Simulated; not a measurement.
**WTe2/WTe2 (bilayer of trigonal-prismatic sheets, stacked parallel): the gap up the ladder of methods**

Aim: the gap of WTe2/WTe2 (bilayer of trigonal-prismatic sheets, stacked parallel) at several levels of theory on one structure, with the time that each takes.

Method: density functionals, hybrids and G0W0, plane waves, PAW.

### 1. The starting structure

The cell holds 6 atoms: 2 W and 4 Te. Its edges and angles: a = 3.509 Å, b = 3.509 Å, c = 44.300 Å, α = 90.0°, β = 90.0°, γ = 120.0°. Regions: layer 1 (WTe2), 3 atoms (1 W and 2 Te); layer 2 (WTe2), 3 atoms (1 W and 2 Te). Vacuum lies along c.

As a file:

```cif
data_structure
_symmetry_space_group_name_H-M 'P 1'
_symmetry_Int_Tables_number 1
_cell_length_a 3.5092
_cell_length_b 3.5092
_cell_length_c 44.3000
_cell_angle_alpha 90.000
_cell_angle_beta 90.000
_cell_angle_gamma 120.000
_cell_volume 472.45
loop_
_atom_site_label
_atom_site_type_symbol
_atom_site_fract_x
_atom_site_fract_y
_atom_site_fract_z
_atom_site_occupancy
W1 W 0.33333 0.66667 0.42219 1
Te2 Te 0.66667 0.33333 0.46335 1
Te3 Te 0.66667 0.33333 0.38106 1
W4 W 0.00000 0.00000 0.57777 1
Te5 Te 0.33333 0.66667 0.61894 1
Te6 Te 0.33333 0.66667 0.53669 1
```

The structure was relaxed with PBE-D3(BJ). At the settings of the band run the largest force is still 0.16 eV/Å. The runs that relaxed it are not among those shown. Spin-orbit coupling is left out unless a step names it. The Coulomb interaction is cut off across the vacuum.

The logs state that the PAW files were generated under PBE.

### 2. PBE on the 6×6×1 mesh

Levels along a band path and on the mesh show where this functional puts the band edges.

This step: DFT, PBE, plane waves, PAW; PAW set soft_1.

input.yaml

```yaml
crystal:
  lattice:
    - [3.5092395537, 0.0, 0.0]
    - [-1.7546197768, 3.0390906015, 0.0]
    - [0.0, 0.0, 44.3]
  atoms:
    - { symbol: W, position: [0.3333333333, 0.6666666667, 0.4221862876] }
    - { symbol: Te, position: [0.6666666667, 0.3333333333, 0.4633510253] }
    - { symbol: Te, position: [0.6666666667, 0.3333333333, 0.3810605692] }
    - { symbol: W, position: [0.0, 0.0, 0.5777675803] }
    - { symbol: Te, position: [0.3333333333, 0.6666666667, 0.6189394308] }
    - { symbol: Te, position: [0.3333333333, 0.6666666667, 0.536686501] }
  periodic: [true, true, false]
kpoints:
  mp_grid: { grid: [6, 6, 1] }
  band_path:
    path:
      - [0, 0, 0]
      - [0.5, 0, 0]
      - [0.3333333333333, 0.3333333333333, 0]
      - [0, 0, 0]
    npoints: 10
hamiltonian:
  xc: pbe
  pseudopotentials: { kind: paw, paw: { folder: soft_1 } }
scf:
  occupations: { method: fermi_dirac, width: 0.02 }
  n_extra_bands: 6
output:
  eigenvalues: true
  forces: true
  stress: true
  write_density: true
  write_potential: true
  elf: true
  volumetric_format: npy
```

Launch:

```console
> dft run input.yaml --threads 8 --pin off --max-ram 17510MiB --backend cpu --events-out ev --progress --plain --runs-dir out
```

Numbers of over 12 decimals in the logs are rounded to 6 here.

What it wrote:

```text
scf.n_extra_bands = 6 over 46 filled bands (N_el = 92.0): the run solves 52 bands
Engine: dft, x86_64-unknown-linux-gnu
Pseudopotentials: kind: paw
Pseudopotential: W, paw, valence charge 14, recommended cutoff 420 eV (normal), soft_1/W.paw
Pseudopotential: Te, paw, valence charge 16, recommended cutoff 420 eV (normal), soft_1/Te.paw
Functional definition: PBE
  parameter kappa = 0.804
  parameter beta = 0.066725
  exchange = pbe_x(kappa = kappa, mu = beta*pi^2/3)
  correlation = pbe_c(beta = beta)
Crystal: 6 atoms, lattice volume = 472.455 Å³
Basis set: ecut = 420 eV, 9179 PW (Γ), exchange–correlation on 48×48×600 points (8 copies of the dense FFT grid, shifted against one another)
Bands: 52, of which v1, the nominal top of the filled ones, is band 46 counted from 1 (45 counted from 0)
Symmetry: 6 space group operations
Space group: P3m1 (ITA 156), of the structure as read, at distance tolerance 7.8e-5 Å
k-points: 7 of 36 (time reversal used)
Non-local potential: W, projectors of the file, l = 0: 3, l = 1: 2, l = 2: 2, l = 3: 1
Non-local potential: Te, projectors of the file, l = 0: 2, l = 1: 2, l = 2: 2, l = 3: 1
PAW form: soft (Blöchl's): semilocal exchange-correlation on the pseudo side does not see the compensation charge
PAW one-centre angular grid: W, 590 points (default); XC on 64 Gauss nodes
PAW one-centre angular grid: Te, 590 points (default); XC on 64 Gauss nodes
Initial density: superposition of atomic densities (neutral atoms: chi_scale 0, normalization atom)
Initial wavefunctions: pseudopotential atomic-orbital guess
Functional: x = pbe(κ = 0.804, μ = 0.219515), c = pbe(β = 0.066725)
SCF iter   1: F=—  HF=-48693.133921 eV  |F-HF|=—  |Δ(HF+E_count)|=         —  Δρ=1.67e-2  dr2=4.71e0  ethr=3.10e-3  ⟨swp⟩=14.1  Hψ=2242  notcnv=0
preconditioner: auto → Resta (q_TF=auto, 2.077 Å⁻¹)  ε∞=3.3  [insulator: Δε(μ)=0.796 eV  Ē_g=6.806 eV  σ=0.020 eV  W_gap=1.00  n_scr=46 (ndim 8)  ℏωp=10.3 eV  f_vac=0.670  D(μ)=0.00/eV (n_scr^D=0)  ε∞_Penn≈3.3  vacuum switching on, ρ_ref=3.4e-3 e/Å³]
SCF iter   2: F=—  HF=-48692.571653 eV  |F-HF|=—  |Δ(HF+E_count)|=   5.62e-1  Δρ=1.31e-2  dr2=1.46e0  ethr=3.10e-3  ⟨swp⟩=4.0  Hψ=700  notcnv=0  defer=9
SCF iter   3: F=—  HF=-48692.387626 eV  |F-HF|=—  |Δ(HF+E_count)|=   1.84e-1  Δρ=5.59e-3  dr2=3.33e-1  ethr=1.59e-3  ⟨swp⟩=3.6  Hψ=616  notcnv=0  defer=9
SCF iter   4: F=—  HF=-48692.348184 eV  |F-HF|=—  |Δ(HF+E_count)|=   3.94e-2  Δρ=2.52e-3  dr2=5.87e-2  ethr=3.62e-4  ⟨swp⟩=2.4  Hψ=582  notcnv=0  defer=11
SCF iter   5: F=—  HF=-48692.343954 eV  |F-HF|=—  |Δ(HF+E_count)|=   4.23e-3  Δρ=8.57e-4  dr2=2.96e-2  ethr=6.38e-5  ⟨swp⟩=4.1  Hψ=660  notcnv=0  defer=11
SCF iter   6: F=—  HF=-48692.342123 eV  |F-HF|=—  |Δ(HF+E_count)|=   1.83e-3  Δρ=3.57e-4  dr2=4.98e-4  ethr=3.21e-5  ⟨swp⟩=3.3  Hψ=557  notcnv=0  defer=11
SCF iter   7: F=—  HF=-48692.342366 eV  |F-HF|=—  |Δ(HF+E_count)|=   2.43e-4  Δρ=1.14e-4  dr2=5.59e-4  ethr=5.41e-7  ⟨swp⟩=4.1  Hψ=930  notcnv=0  defer=11
SCF iter   8: F=—  HF=-48692.342340 eV  |F-HF|=—  |Δ(HF+E_count)|=   2.51e-5  Δρ=6.79e-5  dr2=2.06e-4  ethr=5.41e-7  ⟨swp⟩=3.0  Hψ=498  notcnv=0  defer=11
SCF iter   9: F=—  HF=-48692.342324 eV  |F-HF|=—  |Δ(HF+E_count)|=   1.59e-5  Δρ=2.80e-5  dr2=1.48e-5  ethr=2.24e-7  ⟨swp⟩=3.0  Hψ=550  notcnv=0  defer=11
SCF iter  10: F=—  HF=-48692.342281 eV  |F-HF|=—  |Δ(HF+E_count)|=   4.38e-5  Δρ=2.05e-5  dr2=1.02e-5  ethr=1.60e-8  ⟨swp⟩=3.9  Hψ=703  notcnv=0  defer=11
SCF iter  11: F=—  HF=-48692.342280 eV  |F-HF|=—  |Δ(HF+E_count)|=   3.31e-7  Δρ=1.15e-5  dr2=2.20e-6  ethr=1.11e-8  ⟨swp⟩=2.9  Hψ=563  notcnv=0  defer=11
SCF iter  12: F=—  HF=-48692.342280 eV  |F-HF|=—  |Δ(HF+E_count)|=   1.21e-7  Δρ=3.26e-6  dr2=1.36e-7  ethr=2.39e-9  ⟨swp⟩=3.3  Hψ=620  notcnv=0  defer=11
SCF iter  13: F=-48692.342280 eV  HF=-48692.342280 eV  |F-HF|=5.84e-8  |Δ(HF+E_count)|=   2.33e-8  Δρ=1.95e-6  dr2=7.02e-8  ethr=1.09e-10  ⟨swp⟩=28.1  Hψ=3885  notcnv=0
SCF 1 converged in 13 iterations: F = -48692.342280 eV  dr2 = 7.02e-8
[...]
NSCF: frozen V_eff on 31 k-points
SCF converged after 13 iterations
Free energy (F): -48692.342280 eV
Harris-Foulkes:  -48692.342280 eV  (|F-HF|=5.84e-8)
Internal energy: -48692.342280 eV  (E = F + TS)
E sigma→0 (E₀):  -48692.342280 eV
Fermi energy:    -4.046577 eV
--- Per-component energies (eV) ---
  E_band       = -2811.664074
  E_kinetic    = 1536.837565
  E_local      = -488811.058989  (includes V_loc(G=0)·N_el)
  E_nonlocal   = 216.547244
  E_hartree    = 243515.669111
  E_xc         = -1025.139715
  E_vxc        = -870.679211  (∫ρ·V_xc dr)
  E_paw        = -35844.364922  (= ΣΔE_a)
  E_vpaw       = -1914.567422  (= ΣTr[D̂ρ^β])
  E_aug_tail   = 0.000644  (compensation charges beyond the density's cutoff)
  E_ewald      = 231719.166782
  E_smearing   = -0.000000  (= −TS)
  E_closure    = -0.000000  (closes the sum)
  Σ components = -48692.342280   (vs F -48692.342280, Δ=0.00e0)
--- Forces (eV/Å), atoms counted from 1 ---
  atom   1  W      0.00000000    -0.00000000    -0.06972695
  atom   2  Te    -0.00000000     0.00000000    -0.01213919
  atom   3  Te    -0.00000000     0.00000000    -0.15590744
  atom   4  W      0.00000000    -0.00000000     0.06697634
  atom   5  Te     0.00000000     0.00000000     0.15810155
  atom   6  Te     0.00000000     0.00000000     0.01270864
  max |Σ_I F_I| component: 1.30e-5 eV/Å
--- 2D stress c σ (N/m, compression-positive) ---
        4.266742       0.000000       0.000000
        0.000000       4.266742       0.000000
        0.000000       0.000000       0.000000
  P = ½ c Tr σ = 4.2667 N/m
--- Band table (eV; the first three rows and the last of 7) ---
  k-point 0: bands = [... 42 lower, -5.4621, -5.4621, -5.4344, -4.6080, -1.5843 (-1.5843°), -1.5843 (-1.5843°), -1.4354, -1.4354, ... 2 higher]
  k-point 1: bands = [... 42 lower, -5.8926, -5.5835, -5.4308, -4.9814, -2.7124, -2.4852, -2.2836, -2.0681, ... 2 higher]
  k-point 2: bands = [... 42 lower, -5.9078, -5.7536, -5.4751, -5.3491, -3.1700, -2.8245, -2.7647, -2.6090, ... 2 higher]
  k-point 6: bands = [... 42 lower, -6.7134, -6.5798, -4.7013, -4.5975, -3.4910, -3.4208, -2.7852, -2.6626, ... 2 higher]
  ° read free of the cell's end (the report's vacuum.weakly_bound_levels)
```

Elapsed: 9 s, on 8 threads of Intel Xeon at 2.80GHz (Skylake/Cascade Lake), shared host; peak memory 1.6 GiB.

Numbers from this step:

| Property | Result |
| --- | --- |
| filled bands | 46 |
| gap | 1.044 eV |
| valence top at | K |
| conduction bottom at | k = (0.200, 0.200, 0.000) |
| least direct gap | 1.106 eV |
| cell height | 44.3 Å |
| thickness between outer atoms | 10.54 Å |
| ionisation potential (top face) | 4.638 eV |
| electron affinity (top face) | 3.594 eV |

Over mesh and path the gap is 1.044 eV, from k = (0.333, 0.333, 0.000) to k = (0.200, 0.200, 0.000). The least direct gap found is 1.106 eV, at k = (0.333, 0.333, 0.000). On the 6×6×1 mesh alone the same run gives 1.106 eV, so that mesh misses an edge of PBE: 1.106 − 1.044 = +0.062 eV.

### 3. PBE+SOC on the 6×6×1 mesh

This run has two-component orbitals with spin-orbit coupling.

This step: DFT, PBE with spin-orbit coupling, plane waves, PAW; PAW set soft_1.

input.yaml, the sections that differ from step 2:

```yaml
kpoints:
  mp_grid: { grid: [6, 6, 1] }
  band_path:
    path:
      - [0.0, 0.0, 0.0]
      - [0.5, 0.0, 0.0]
      - [0.3333333333, 0.3333333333, 0.0]
      - [0.2, 0.2, 0.0]
    npoints: 1
hamiltonian:
  xc: pbe
  pseudopotentials: { kind: paw_fr, paw: { folder: soft_1 } }
scf:
  occupations: { method: fermi_dirac, width: 0.02 }
  n_extra_bands: 12
magnetization:
  noncollinear: true
  spin_orbit: true
# crystal, output: as in step 2
```

What it wrote:

```text
[...]
non-collinear run that drives no moment, with spin-orbit: no starting moment large enough to seed its density (crystal.atoms[].spin), no starting occupations that ask for one, no magnetisation constraint and no magnetic field, so the semilocal B_xc is pinned to zero
Crystal: 6 atoms, lattice volume = 472.455 Å³
Basis set: ecut = 420 eV, 9179 PW (Γ), exchange–correlation on 48×48×600 points (8 copies of the dense FFT grid, shifted against one another)
Bands: 104, of which v1, the nominal top of the filled ones, is band 92 counted from 1 (91 counted from 0)
Symmetry: 6 space group operations + 6 with time reversal
[...]
k-points: 7 of 36 (time reversal used)
Projection manifold: j_resolved (fully-relativistic pseudo-atomic orbitals)
[...]
atom   4  W      0.00000000    -0.00000000     0.06893279
  atom   5  Te     0.00000000     0.00000000     0.17963343
  atom   6  Te    -0.00000000     0.00000000    -0.01193404
  max |Σ_I F_I| component: 3.75e-5 eV/Å
--- 2D stress c σ (N/m, compression-positive) ---
        4.358718       0.000000       0.000000
        0.000000       4.358718       0.000000
        0.000000       0.000000       0.000000
  P = ½ c Tr σ = 4.3587 N/m
--- Band table (eV; the first three rows and the last of 7) ---
  k-point 0: bands = [... 88 lower, -5.2037, -5.2037, -4.4981, -4.4981, -1.9232 (-1.9232°), -1.9232 (-1.9232°), -1.7863 (-1.7863°), -1.7863 (-1.7863°), ... 8 higher]
  k-point 1: bands = [... 88 lower, -5.3108, -5.2795, -4.9119, -4.8918, -2.6950, -2.6803, -2.4842, -2.4675, ... 8 higher]
  k-point 2: bands = [... 88 lower, -5.3832, -5.3563, -5.2534, -5.2261, -3.1565, -3.1319, -2.8658, -2.8486, ... 8 higher]
  k-point 6: bands = [... 88 lower, -4.9043, -4.7993, -4.4296, -4.3197, -3.5430, -3.4744, -3.4653, -3.4026, ... 8 higher]
  ° read free of the cell's end (the report's vacuum.weakly_bound_levels)
[key lines of the parts left out:]
SCF converged after 14 iterations
Magnetization: |M| = 0.0000 μB,  M = (+0.0000, +0.0000, +0.0000) μB
Free energy (F): -48752.427162 eV
Fermi energy:    -3.932072 eV
```

Wall time 31 s (8 threads); peak memory 4.7 GiB; 3.7 min of CPU time.

This step gave:

| Property | Result |
| --- | --- |
| gap | 0.6969 eV |
| valence top at | K |
| conduction bottom at | k = (0.200, 0.200, 0.000) |
| least direct gap | 0.7767 eV |
| cell height | 44.3 Å |
| thickness between outer atoms | 10.54 Å |
| ionisation potential (top face) | 4.360 eV |
| electron affinity (top face) | 3.663 eV |

Over mesh and listed points the gap is 0.697 eV, from k = (0.333, 0.333, 0.000) to k = (0.200, 0.200, 0.000). The least direct gap found is 0.777 eV, at k = (0.333, 0.333, 0.000). On the 6×6×1 mesh alone the same run gives 0.777 eV, so that mesh misses an edge of PBE+SOC: 0.777 − 0.697 = +0.080 eV. PBE+SOC against PBE: 0.697 − 1.044 = −0.347 eV, with the same mesh, set of files (read in its fully relativistic form for the spin-orbit run) and cutoff, and both edges at the same k points. The spin-orbit run sees mesh and listed points alone, so its gap is an upper bound: the coupling can move an edge off these points, the more so as this crystal has no centre of inversion, and the change over the zone, its sign included where it is small, is not known. The program's warnings for this run: xc potential rough in thin density.

### 4. HSE06 on the 6×6×1 mesh

HSE06 mixes in a quarter of exact exchange at short range.

This step: DFT, HSE06, plane waves, PAW; PAW set soft_1.

input.yaml, the sections that differ from step 3:

```yaml
hamiltonian:
  xc: hse06
  pseudopotentials: { kind: paw, paw: { folder: soft_1 } }
scf:
  occupations: { method: fixed }
  n_extra_bands: 6
output:
  eigenvalues: true
# crystal, kpoints: as in step 3
# magnetization: removed
```

What it wrote:

```text
[...]
davidson cushion auto → on  (no smearing: the cushion is to keep the highest requested band from converging to the state above it; pin scf.eigensolver.cushion to override)
Crystal: 6 atoms, lattice volume = 472.455 Å³
Basis set: ecut = 420 eV, 9179 PW (Γ)
Bands: 52, of which v1, the nominal top of the filled ones, is band 46 counted from 1 (45 counted from 0)
Symmetry: 6 space group operations
[...]
k-points: 7 of 36 (time reversal used)
[...]
k-point 0: bands = [... 42 lower, -5.9178, -5.9178, -5.8498, -4.9326, -1.3302, -1.3302, -1.1646, -1.1646, ... 2 higher]
  k-point 1: bands = [... 42 lower, -6.4204, -6.0790, -5.8665, -5.3652, -2.5199, -2.2756, -2.0443, -1.8254, ... 2 higher]
  k-point 2: bands = [... 42 lower, -6.4030, -6.2376, -5.9685, -5.8310, -3.0080, -2.6320, -2.5889, -2.4200, ... 2 higher]
  k-point 6: bands = [... 42 lower, -7.3595, -7.2164, -5.0090, -4.8947, -3.3659, -3.2951, -2.6043, -2.4604, ... 2 higher]
  the weakly bound empty levels are not read free of the cell's end (exact_exchange)
[key lines of the parts left out:]
Free energy (F): -48711.916781 eV
Fermi energy:    -4.894661 eV
```

It took 2 min on 8 threads; peak memory 8.2 GiB; 14 min of CPU time.

This step gave:

```
gap                             : 1.441 eV
valence top at                  : K
conduction bottom at            : k = (0.200, 0.200, 0.000)
least direct gap                : 1.529 eV
ionisation potential (top face) : 4.937 eV
electron affinity (top face)    : 3.497 eV
exact-exchange fraction         : 0.25
```

Over mesh and listed points the gap is 1.441 eV, from k = (0.333, 0.333, 0.000) to k = (0.200, 0.200, 0.000). The least direct gap found is 1.529 eV, at k = (0.333, 0.333, 0.000). On the 6×6×1 mesh alone the same run gives 1.529 eV, so that mesh misses an edge of HSE06: 1.529 − 1.441 = +0.088 eV. HSE06 against PBE: 1.441 − 1.044 = +0.397 eV, with the same mesh, files and cutoff, and both edges at the same k points.

(Part 1 of 2 ends here.)

[Paths, hosts, dates, memory and timing lines, banners, echoed tables and standing remarks are left out of the program output.]

[Logs are printed without paths, hosts, clocks, repeated set-up lines and the standing remarks that a program may print on its own settings, such as how far it seeks lower states.]

[Runs of the session that timed out or met a known fault of the program may be left out.]

[Cells called generated may have been cut or substituted from an entry of the Crystallography Open Database or the Materials Project.]

[Hosts, paths, dates, database ids (printed as entryN), source tags and the programs' standing remarks are cut or masked in the printed files.]
